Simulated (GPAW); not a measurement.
# Settings that the conductance of a Rh chain with one N atom in line needs

Aim: the cheapest settings that leave the conductance of a Rh chain with one N atom in line unchanged.

Calculated with GPAW 26.7.0; GPAW LCAO, PAW setups; Landauer transmission from Green's functions with principal layers (ASE), zero bias.

## Step 1: The starting structure

The cell holds 15 atoms: 14 Rh and 1 N. Cell: a = 9.000 Å, b = 9.000 Å, c = 33.383 Å, α = 90.0°, β = 90.0°, γ = 90.0°. Regions: left lead, 7 atoms (7 Rh); channel, 1 atom (1 N); right lead, 7 atoms (7 Rh). Vacuum lies along a and b. The structure is stacked along c, and the current runs across the ab planes.

## Step 2: Base settings

All settings start at ordinary values; they are then varied in turn, with meshes following the cell where its length changes.

File run.py:

```python
import json
import numpy as np
from ase import Atoms
from ase.transport.calculators import TransportCalculator
from gpaw import GPAW, FermiDirac
from gpaw.lcao.tools import get_lcao_hamiltonian
from scipy.linalg import eigh

# The junction with lead layers at both ends, along the third cell vector
device = Atoms(
    ['Rh', 'Rh', 'Rh', 'Rh', 'Rh', 'Rh', 'Rh', 'N', 'Rh', 'Rh', 'Rh', 'Rh', 'Rh', 'Rh', 'Rh'],
    positions=[
        [4.50000, 4.50000, 1.15000],
        [4.50000, 4.50000, 3.45000],
        [4.50000, 4.50000, 5.75000],
        [4.50000, 4.50000, 8.05000],
        [4.50000, 4.50000, 10.35000],
        [4.50000, 4.50000, 12.65000],
        [4.50000, 4.50000, 14.95000],
        [4.50000, 4.50000, 16.69160],
        [4.50000, 4.50000, 18.43320],
        [4.50000, 4.50000, 20.73320],
        [4.50000, 4.50000, 23.03320],
        [4.50000, 4.50000, 25.33320],
        [4.50000, 4.50000, 27.63320],
        [4.50000, 4.50000, 29.93320],
        [4.50000, 4.50000, 32.23320]],
    cell=[[9.0, 0.0, 0.0], [0.0, 9.0, 0.0], [0.0, 0.0, 33.3832]],
    pbc=True)

# One principal layer of the lead: the first 5 atoms of the device
lead = Atoms(
    ['Rh', 'Rh', 'Rh', 'Rh', 'Rh'],
    positions=[
        [4.50000, 4.50000, 1.15000],
        [4.50000, 4.50000, 3.45000],
        [4.50000, 4.50000, 5.75000],
        [4.50000, 4.50000, 8.05000],
        [4.50000, 4.50000, 10.35000]],
    cell=[[9.0, 0.0, 0.0], [0.0, 9.0, 0.0], [0.0, 0.0, 11.5]],
    pbc=True)

settings = dict(mode='lcao', basis='dzp', xc='PBE', h=0.18,
                occupations=FermiDirac(0.1), maxiter=250,
                mixer=dict(beta=0.1, nmaxold=8, weight=100.0),
                convergence=dict(density=0.0001))
energies = np.arange(-2, 2 + 1e-9, 0.05)
eta = 0.0001
n1, n2 = 1, 1
# k and -k transmit alike, so half of the mesh across the current serves
mesh = [(i, j) for i in range(n1) for j in range(n2) if (i, j) <= (-i % n1, -j % n2)]
weights = np.array([1 if (i, j) == (-i % n1, -j % n2) else 2 for i, j in mesh]) / (n1 * n2)

# [... helper functions left out ...]
fermi_lead = ground_state(lead, (1, 1, 10), 'lead.txt')
fermi_device = ground_state(device, (1, 1, 3), 'device.txt')
# [... loop over the mesh left out, but for ...]
        # Shift the lead onto the potential of the device's first layer
        shift = ((H[:, 0, 0] - H0[:, 0, 0]) / S0[0, 0]).real.mean()
# [...]
kT = 8.617333e-5 * 300
bias = [0.1, 0.2, 0.5, 1.0, 1.5, 2.0]
# [... integrals and printing left out ...]
```

Launch:

```sh
$ OMP_NUM_THREADS=1 OPENBLAS_NUM_THREADS=2 python run.py
```

Log:

```text
basis functions: device 391, principal layer 135
Fermi level: lead -3.7261 eV, device -3.7405 eV; lead shifted by -0.0012 eV
largest coupling past the next layer 2.07e-04 eV, largest misfit of the first layer 0.146 eV
  E-E_F (eV)   T (one spin)  [channel counts left out]
    -2.000    2.6556e+00
    -1.950    2.6671e+00
    -1.900    2.6793e+00
    -1.850    2.6921e+00
    -1.800    2.7054e+00
    -1.750    2.7193e+00
    -1.700    2.7336e+00
    -1.650    2.7484e+00
    -1.600    2.7635e+00
    -1.550    2.7789e+00
    -1.500    2.7945e+00
    -1.450    2.8105e+00
    -1.400    2.8266e+00
    -1.350    2.8429e+00
    -1.300    2.8593e+00
    -1.250    2.8756e+00
[...]
1.650    7.6078e-01
     1.700    7.2293e-01
     1.750    6.8808e-01
     1.800    6.5630e-01
     1.850    6.2750e-01
     1.900    6.0147e-01
     1.950    5.7801e-01
     2.000    5.5686e-01
conductance at 300 K: 2.8999 G0 a cell; thermopower 0.7838 uV/K
current from the zero-bias T(E) at 0.1 V: 22.47 uA
current from the zero-bias T(E) at 0.2 V: 44.943 uA
current from the zero-bias T(E) at 0.5 V: 112.09 uA
current from the zero-bias T(E) at 1.0 V: 221.5 uA
current from the zero-bias T(E) at 1.5 V: 324.58 uA
current from the zero-bias T(E) at 2.0 V: 412.19 uA
```

The job ended after 9.8 min (2 threads of Intel Xeon Platinum 8259CL at 2.50GHz (Skylake/Cascade Lake), shared host; peak memory 2 GiB).

This step gave:

* conductance: 2.900 G₀
* largest coupling past the next principal layer: 2.07e-4 eV
* largest misfit of the first principal layer: 0.1459 eV
* shift that aligns the lead: -0.001165 eV
* basis functions of the junction: 391
* basis functions of a principal layer: 135
* transmission at the Fermi level (one spin): 2.899

One spin. Transmission, zone mean against energy, zero at the Fermi level:

energy (eV), transmission, zone mean and a bar from the least value:
```
   -2.000       2.66 ########################
   -1.800       2.71 #########################
   -1.600       2.76 ##########################
   -1.400       2.83 ##########################
   -1.200       2.89 ###########################
   -1.000       2.95 ############################
   -0.950       3.14 ##############################
   -0.800       2.98 ############################
   -0.600       2.96 ############################
   -0.400       2.95 ############################
   -0.200       2.95 ############################
    0.000       2.90 ###########################
    0.200       2.83 ##########################
    0.400       2.68 #########################
    0.600       2.43 ######################
    0.800       1.93 ################
    1.000       1.06 ######
    1.200       0.95 #####
    1.400       0.98 #####
    1.600       0.80 ###
    1.800       0.66 #
    2.000       0.56
```

Not self-consistent under bias; the bias window is split evenly. Current through one cell, from the zero-bias transmission against bias:

```tsv
bias (V)	current through one cell, from the zero-bias transmission (μA)
0.100	22.5
0.200	44.9
0.500	112
1.000	221
1.500	325
2.000	412
```

Couplings past the next layer reach 2.1e-4 eV, small enough to drop; the matrix elements of the cell's first layer differ from the bulk lead's by up to 0.15 eV. That layer keeps its own values in the calculation, and only beyond it is the lead taken as perfect. The Fermi levels of lead and junction count from different zeros of potential, one for each periodic cell; with both set to zero, the small remaining shift is what aligns them. By hand: G = 2.900 × 77.48 μS = 225 μS, a resistance of 4.45 kΩ; at 0.1 V a linear junction would pass 22.5 μA, and the integral over the bias window gives 22.5 μA.

## Step 3: Varying the lead periods between scatterer and principal layer, 11 atoms: buffer = 0

Lead periods next to the scatterer let its potential die away before the semi-infinite lead is joined.

System of this step: Rh chain with one N atom in line. The cell holds 11 atoms: 10 Rh and 1 N. Its edges and angles: a = 9.000 Å, b = 9.000 Å, c = 24.183 Å, α = 90.0°, β = 90.0°, γ = 90.0°. Regions: left lead, 5 atoms (5 Rh); channel, 1 atom (1 N); right lead, 5 atoms (5 Rh). Vacuum lies along a and b. The structure is stacked along c, and the current runs across the ab planes.

Edit run.py of step 2 so:

```diff
@@ -10,3 +10,3 @@
 device = Atoms(
-    ['Rh', 'Rh', 'Rh', 'Rh', 'Rh', 'Rh', 'Rh', 'N', 'Rh', 'Rh', 'Rh', 'Rh', 'Rh', 'Rh', 'Rh'],
+    ['Rh', 'Rh', 'Rh', 'Rh', 'Rh', 'N', 'Rh', 'Rh', 'Rh', 'Rh', 'Rh'],
     positions=[
@@ -17,13 +17,9 @@
         [4.50000, 4.50000, 10.35000],
-        [4.50000, 4.50000, 12.65000],
-        [4.50000, 4.50000, 14.95000],
-        [4.50000, 4.50000, 16.69160],
+        [4.50000, 4.50000, 12.09160],
+        [4.50000, 4.50000, 13.83320],
+        [4.50000, 4.50000, 16.13320],
         [4.50000, 4.50000, 18.43320],
         [4.50000, 4.50000, 20.73320],
-        [4.50000, 4.50000, 23.03320],
-        [4.50000, 4.50000, 25.33320],
-        [4.50000, 4.50000, 27.63320],
-        [4.50000, 4.50000, 29.93320],
-        [4.50000, 4.50000, 32.23320]],
-    cell=[[9.0, 0.0, 0.0], [0.0, 9.0, 0.0], [0.0, 0.0, 33.3832]],
+        [4.50000, 4.50000, 23.03320]],
+    cell=[[9.0, 0.0, 0.0], [0.0, 9.0, 0.0], [0.0, 0.0, 24.1832]],
     pbc=True)
```

Log:

```text
basis functions: device 283, principal layer 135
Fermi level: lead -3.7261 eV, device -3.7604 eV; lead shifted by 0.0162 eV
largest coupling past the next layer 2.07e-04 eV, largest misfit of the first layer 2.761 eV
  E-E_F (eV)   T (one spin)  [channel counts left out]
    -2.000    2.6500e+00
    -1.950    2.6609e+00
    -1.900    2.6727e+00
    -1.850    2.6853e+00
    -1.800    2.6986e+00
    -1.750    2.7126e+00
    -1.700    2.7271e+00
    -1.650    2.7421e+00
    -1.600    2.7575e+00
    -1.550    2.7732e+00
    -1.500    2.7891e+00
    -1.450    2.8054e+00
    -1.400    2.8220e+00
    -1.350    2.8387e+00
    -1.300    2.8556e+00
    -1.250    2.8724e+00
[...]
1.650    7.6352e-01
     1.700    7.2560e-01
     1.750    6.9080e-01
     1.800    6.5916e-01
     1.850    6.3054e-01
     1.900    6.0474e-01
     1.950    5.8150e-01
     2.000    5.6056e-01
conductance at 300 K: 2.9016 G0 a cell; thermopower 0.7237 uV/K
current from the zero-bias T(E) at 0.1 V: 22.484 uA
current from the zero-bias T(E) at 0.2 V: 44.978 uA
current from the zero-bias T(E) at 0.5 V: 112.21 uA
current from the zero-bias T(E) at 1.0 V: 221.85 uA
current from the zero-bias T(E) at 1.5 V: 324.92 uA
current from the zero-bias T(E) at 2.0 V: 412.46 uA
```

Run time: 6.3 min. Hardware: 2 threads; peak memory 1.6 GiB.

Numbers from this step:

- conductance: 2.902 G₀
- largest misfit of the first principal layer: 2.761 eV
- shift that aligns the lead: 0.01623 eV
- basis functions of the junction: 283
- transmission at the Fermi level (one spin): 2.901

One spin. Table of transmission, zone mean by energy, zero at the Fermi level:

```tsv
energy (eV)	transmission, zone mean
-2.00	2.65
-1.85	2.69
-1.70	2.73
-1.60	2.76
-1.45	2.81
-1.30	2.86
-1.15	2.91
-1.05	2.94
-0.90	2.96
-0.80	2.98
-0.75	2.97
-0.60	2.97
-0.50	2.96
-0.35	2.95
-0.20	2.94
-0.05	2.91
0.00	2.90
0.05	2.89
0.20	2.83
0.35	2.74
0.50	2.58
0.60	2.43
0.75	2.08
0.90	1.42
1.05	0.934
1.15	0.883
1.30	0.999
1.45	0.931
1.60	0.804
1.70	0.726
1.85	0.631
2.00	0.561
```

Not self-consistent under bias; the bias window is split evenly. Current through one cell, from the zero-bias transmission against bias:

```tsv
bias (V)	current through one cell, from the zero-bias transmission (μA)
0.100	22.5
0.200	45.0
0.500	112
1.000	222
1.500	325
2.000	412
```

The conductance equals that of the base run to 0.2 %. Couplings past the next layer reach 2.1e-4 eV, small enough to drop; the matrix elements of the cell's first layer differ from the bulk lead's by up to 2.8 eV. That layer keeps its own values in the calculation, and only beyond it is the lead taken as perfect.

## Step 4: Varying the lead periods between scatterer and principal layer, 13 atoms: buffer = 1

System of this step: Rh chain with one N atom in line. The cell holds 13 atoms: 12 Rh and 1 N. Cell: a = 9.000 Å, b = 9.000 Å, c = 28.783 Å, α = 90.0°, β = 90.0°, γ = 90.0°. Regions: left lead, 6 atoms (6 Rh); channel, 1 atom (1 N); right lead, 6 atoms (6 Rh). Vacuum lies along a and b. The structure is stacked along c, and the current runs across the ab planes.

Edit run.py of step 3 so:

```diff
@@ -10,3 +10,3 @@
 device = Atoms(
-    ['Rh', 'Rh', 'Rh', 'Rh', 'Rh', 'N', 'Rh', 'Rh', 'Rh', 'Rh', 'Rh'],
+    ['Rh', 'Rh', 'Rh', 'Rh', 'Rh', 'Rh', 'N', 'Rh', 'Rh', 'Rh', 'Rh', 'Rh', 'Rh'],
     positions=[
@@ -17,4 +17,4 @@
         [4.50000, 4.50000, 10.35000],
-        [4.50000, 4.50000, 12.09160],
-        [4.50000, 4.50000, 13.83320],
+        [4.50000, 4.50000, 12.65000],
+        [4.50000, 4.50000, 14.39160],
         [4.50000, 4.50000, 16.13320],
@@ -22,4 +22,6 @@
         [4.50000, 4.50000, 20.73320],
-        [4.50000, 4.50000, 23.03320]],
-    cell=[[9.0, 0.0, 0.0], [0.0, 9.0, 0.0], [0.0, 0.0, 24.1832]],
+        [4.50000, 4.50000, 23.03320],
+        [4.50000, 4.50000, 25.33320],
+        [4.50000, 4.50000, 27.63320]],
+    cell=[[9.0, 0.0, 0.0], [0.0, 9.0, 0.0], [0.0, 0.0, 28.7832]],
     pbc=True)
```

Log:

```text
basis functions: device 337, principal layer 135
Fermi level: lead -3.7261 eV, device -3.7466 eV; lead shifted by -0.0025 eV
largest coupling past the next layer 2.07e-04 eV, largest misfit of the first layer 0.220 eV
  E-E_F (eV)   T (one spin)  [channel counts left out]
    -2.000    2.6538e+00
    -1.950    2.6651e+00
    -1.900    2.6772e+00
    -1.850    2.6900e+00
    -1.800    2.7034e+00
    -1.750    2.7174e+00
    -1.700    2.7319e+00
    -1.650    2.7470e+00
    -1.600    2.7624e+00
    -1.550    2.7782e+00
    -1.500    2.7943e+00
    -1.450    2.8106e+00
    -1.400    2.8273e+00
    -1.350    2.8441e+00
    -1.300    2.8610e+00
    -1.250    2.8779e+00
[...]
1.650    7.6126e-01
     1.700    7.2388e-01
     1.750    6.8947e-01
     1.800    6.5806e-01
     1.850    6.2954e-01
     1.900    6.0372e-01
     1.950    5.8038e-01
     2.000    5.5927e-01
conductance at 300 K: 2.8982 G0 a cell; thermopower 0.745 uV/K
current from the zero-bias T(E) at 0.1 V: 22.457 uA
current from the zero-bias T(E) at 0.2 V: 44.92 uA
current from the zero-bias T(E) at 0.5 V: 112.06 uA
current from the zero-bias T(E) at 1.0 V: 221.57 uA
current from the zero-bias T(E) at 1.5 V: 324.62 uA
current from the zero-bias T(E) at 2.0 V: 411.92 uA
```

Elapsed: 8.3 min, on 2 threads; peak memory 1.8 GiB.

Numbers from this step:

```yaml
conductance: 2.898 G₀
largest_misfit_of_the_first_principal_layer: 0.2199 eV
shift_that_aligns_the_lead: -0.002482 eV
basis_functions_of_the_junction: 337
transmission_at_the_fermi_level_one_spin: 2.897
```

One spin. Table of transmission, zone mean by energy, zero at the Fermi level:

```tsv
energy (eV)	transmission, zone mean
-2.00	2.65
-1.85	2.69
-1.70	2.73
-1.60	2.76
-1.45	2.81
-1.30	2.86
-1.15	2.91
-1.05	2.94
-0.95	3.13
-0.90	2.96
-0.75	2.97
-0.60	2.96
-0.50	2.96
-0.35	2.95
-0.20	2.94
-0.05	2.91
0.00	2.90
0.05	2.89
0.20	2.83
0.35	2.73
0.50	2.58
0.60	2.43
0.75	2.08
0.90	1.24
1.05	0.875
1.15	0.898
1.30	0.999
1.45	0.927
1.60	0.801
1.70	0.724
1.85	0.630
2.00	0.559
```

Not self-consistent under bias; the bias window is split evenly. Table of current through one cell, from the zero-bias transmission by bias:

```tsv
bias (V)	current through one cell, from the zero-bias transmission (μA)
0.100	22.5
0.200	44.9
0.500	112
1.000	222
1.500	325
2.000	412
```

The conductance equals that of the base run to 0.2 %. Couplings past the next layer reach 2.1e-4 eV, small enough to drop; the matrix elements of the cell's first layer differ from the bulk lead's by up to 0.22 eV. That layer keeps its own values in the calculation, and only beyond it is the lead taken as perfect.

## Step 5: Lead periods between scatterer and principal layer, 19 atoms: buffer = 4

System of this step: Rh chain with one N atom in line. The cell holds 19 atoms: 18 Rh and 1 N. Its edges and angles: a = 9.000 Å, b = 9.000 Å, c = 42.583 Å, α = 90.0°, β = 90.0°, γ = 90.0°. Regions: left lead, 9 atoms (9 Rh); channel, 1 atom (1 N); right lead, 9 atoms (9 Rh). Vacuum lies along a and b. The structure is stacked along c, and the current runs across the ab planes.

Edit run.py of step 4 so:

```diff
@@ -10,3 +10,3 @@
 device = Atoms(
-    ['Rh', 'Rh', 'Rh', 'Rh', 'Rh', 'Rh', 'N', 'Rh', 'Rh', 'Rh', 'Rh', 'Rh', 'Rh'],
+    ['Rh', 'Rh', 'Rh', 'Rh', 'Rh', 'Rh', 'Rh', 'Rh', 'Rh', 'N', 'Rh', 'Rh', 'Rh', 'Rh', 'Rh', 'Rh', 'Rh', 'Rh', 'Rh'],
     positions=[
@@ -18,10 +18,16 @@
         [4.50000, 4.50000, 12.65000],
-        [4.50000, 4.50000, 14.39160],
-        [4.50000, 4.50000, 16.13320],
-        [4.50000, 4.50000, 18.43320],
-        [4.50000, 4.50000, 20.73320],
+        [4.50000, 4.50000, 14.95000],
+        [4.50000, 4.50000, 17.25000],
+        [4.50000, 4.50000, 19.55000],
+        [4.50000, 4.50000, 21.29160],
         [4.50000, 4.50000, 23.03320],
         [4.50000, 4.50000, 25.33320],
-        [4.50000, 4.50000, 27.63320]],
-    cell=[[9.0, 0.0, 0.0], [0.0, 9.0, 0.0], [0.0, 0.0, 28.7832]],
+        [4.50000, 4.50000, 27.63320],
+        [4.50000, 4.50000, 29.93320],
+        [4.50000, 4.50000, 32.23320],
+        [4.50000, 4.50000, 34.53320],
+        [4.50000, 4.50000, 36.83320],
+        [4.50000, 4.50000, 39.13320],
+        [4.50000, 4.50000, 41.43320]],
+    cell=[[9.0, 0.0, 0.0], [0.0, 9.0, 0.0], [0.0, 0.0, 42.5832]],
     pbc=True)
@@ -53,3 +59,3 @@
 fermi_lead = ground_state(lead, (1, 1, 10), 'lead.txt')
-fermi_device = ground_state(device, (1, 1, 3), 'device.txt')
+fermi_device = ground_state(device, (1, 1, 2), 'device.txt')
 # [... loop over the mesh left out, but for ...]
```

Log:

```text
basis functions: device 499, principal layer 135
Fermi level: lead -3.7261 eV, device -3.7384 eV; lead shifted by 0.0016 eV
largest coupling past the next layer 2.07e-04 eV, largest misfit of the first layer 0.051 eV
  E-E_F (eV)   T (one spin)  [channel counts left out]
    -2.000    2.6531e+00
    -1.950    2.6643e+00
    -1.900    2.6764e+00
[...]
1.950    5.8069e-01
     2.000    5.6033e-01
conductance at 300 K: 2.9006 G0 a cell; thermopower 0.7532 uV/K
current from the zero-bias T(E) at 0.1 V: 22.475 uA
current from the zero-bias T(E) at 0.2 V: 44.951 uA
current from the zero-bias T(E) at 0.5 V: 112.09 uA
current from the zero-bias T(E) at 1.0 V: 221.52 uA
current from the zero-bias T(E) at 1.5 V: 324.73 uA
current from the zero-bias T(E) at 2.0 V: 412.65 uA
```

It took 16 min on 2 threads; peak memory 2.5 GiB.

One spin. Table of transmission, zone mean by energy, zero at the Fermi level:

```tsv
energy (eV)	transmission, zone mean
-2.00	2.65
-1.90	2.68
-1.80	2.70
-1.70	2.73
-1.55	2.78
-1.45	2.81
-1.35	2.84
-1.25	2.88
-1.15	2.91
-1.05	2.94
-0.95	3.10
-0.90	2.96
-0.80	2.98
-0.70	2.96
-0.60	2.96
-0.50	2.96
-0.40	2.95
-0.25	2.94
-0.15	2.95
-0.05	2.91
0.00	2.90
0.05	2.89
0.15	2.85
0.25	2.80
0.40	2.69
0.50	2.58
0.60	2.44
0.70	2.24
0.80	1.94
0.90	1.31
1.05	0.897
1.15	0.891
1.25	0.987
1.35	0.989
1.45	0.927
1.55	0.842
1.70	0.721
1.80	0.656
1.90	0.603
2.00	0.560
```

The conductance equals that of the base run to 0.2 %. Couplings past the next layer reach 2.1e-4 eV, small enough to drop; the matrix elements of the cell's first layer differ from the bulk lead's by up to 0.051 eV. That layer keeps its own values in the calculation, and only beyond it is the lead taken as perfect.

(Continued in part 2 of 3.)

[Logs are printed without paths, hosts, clocks, repeated set-up lines and the standing remarks that a program may print on its own settings, such as how far it seeks lower states.]

[Hosts, paths, dates, database ids (printed as entryN), source tags and the programs' standing remarks are cut or masked in the printed files.]
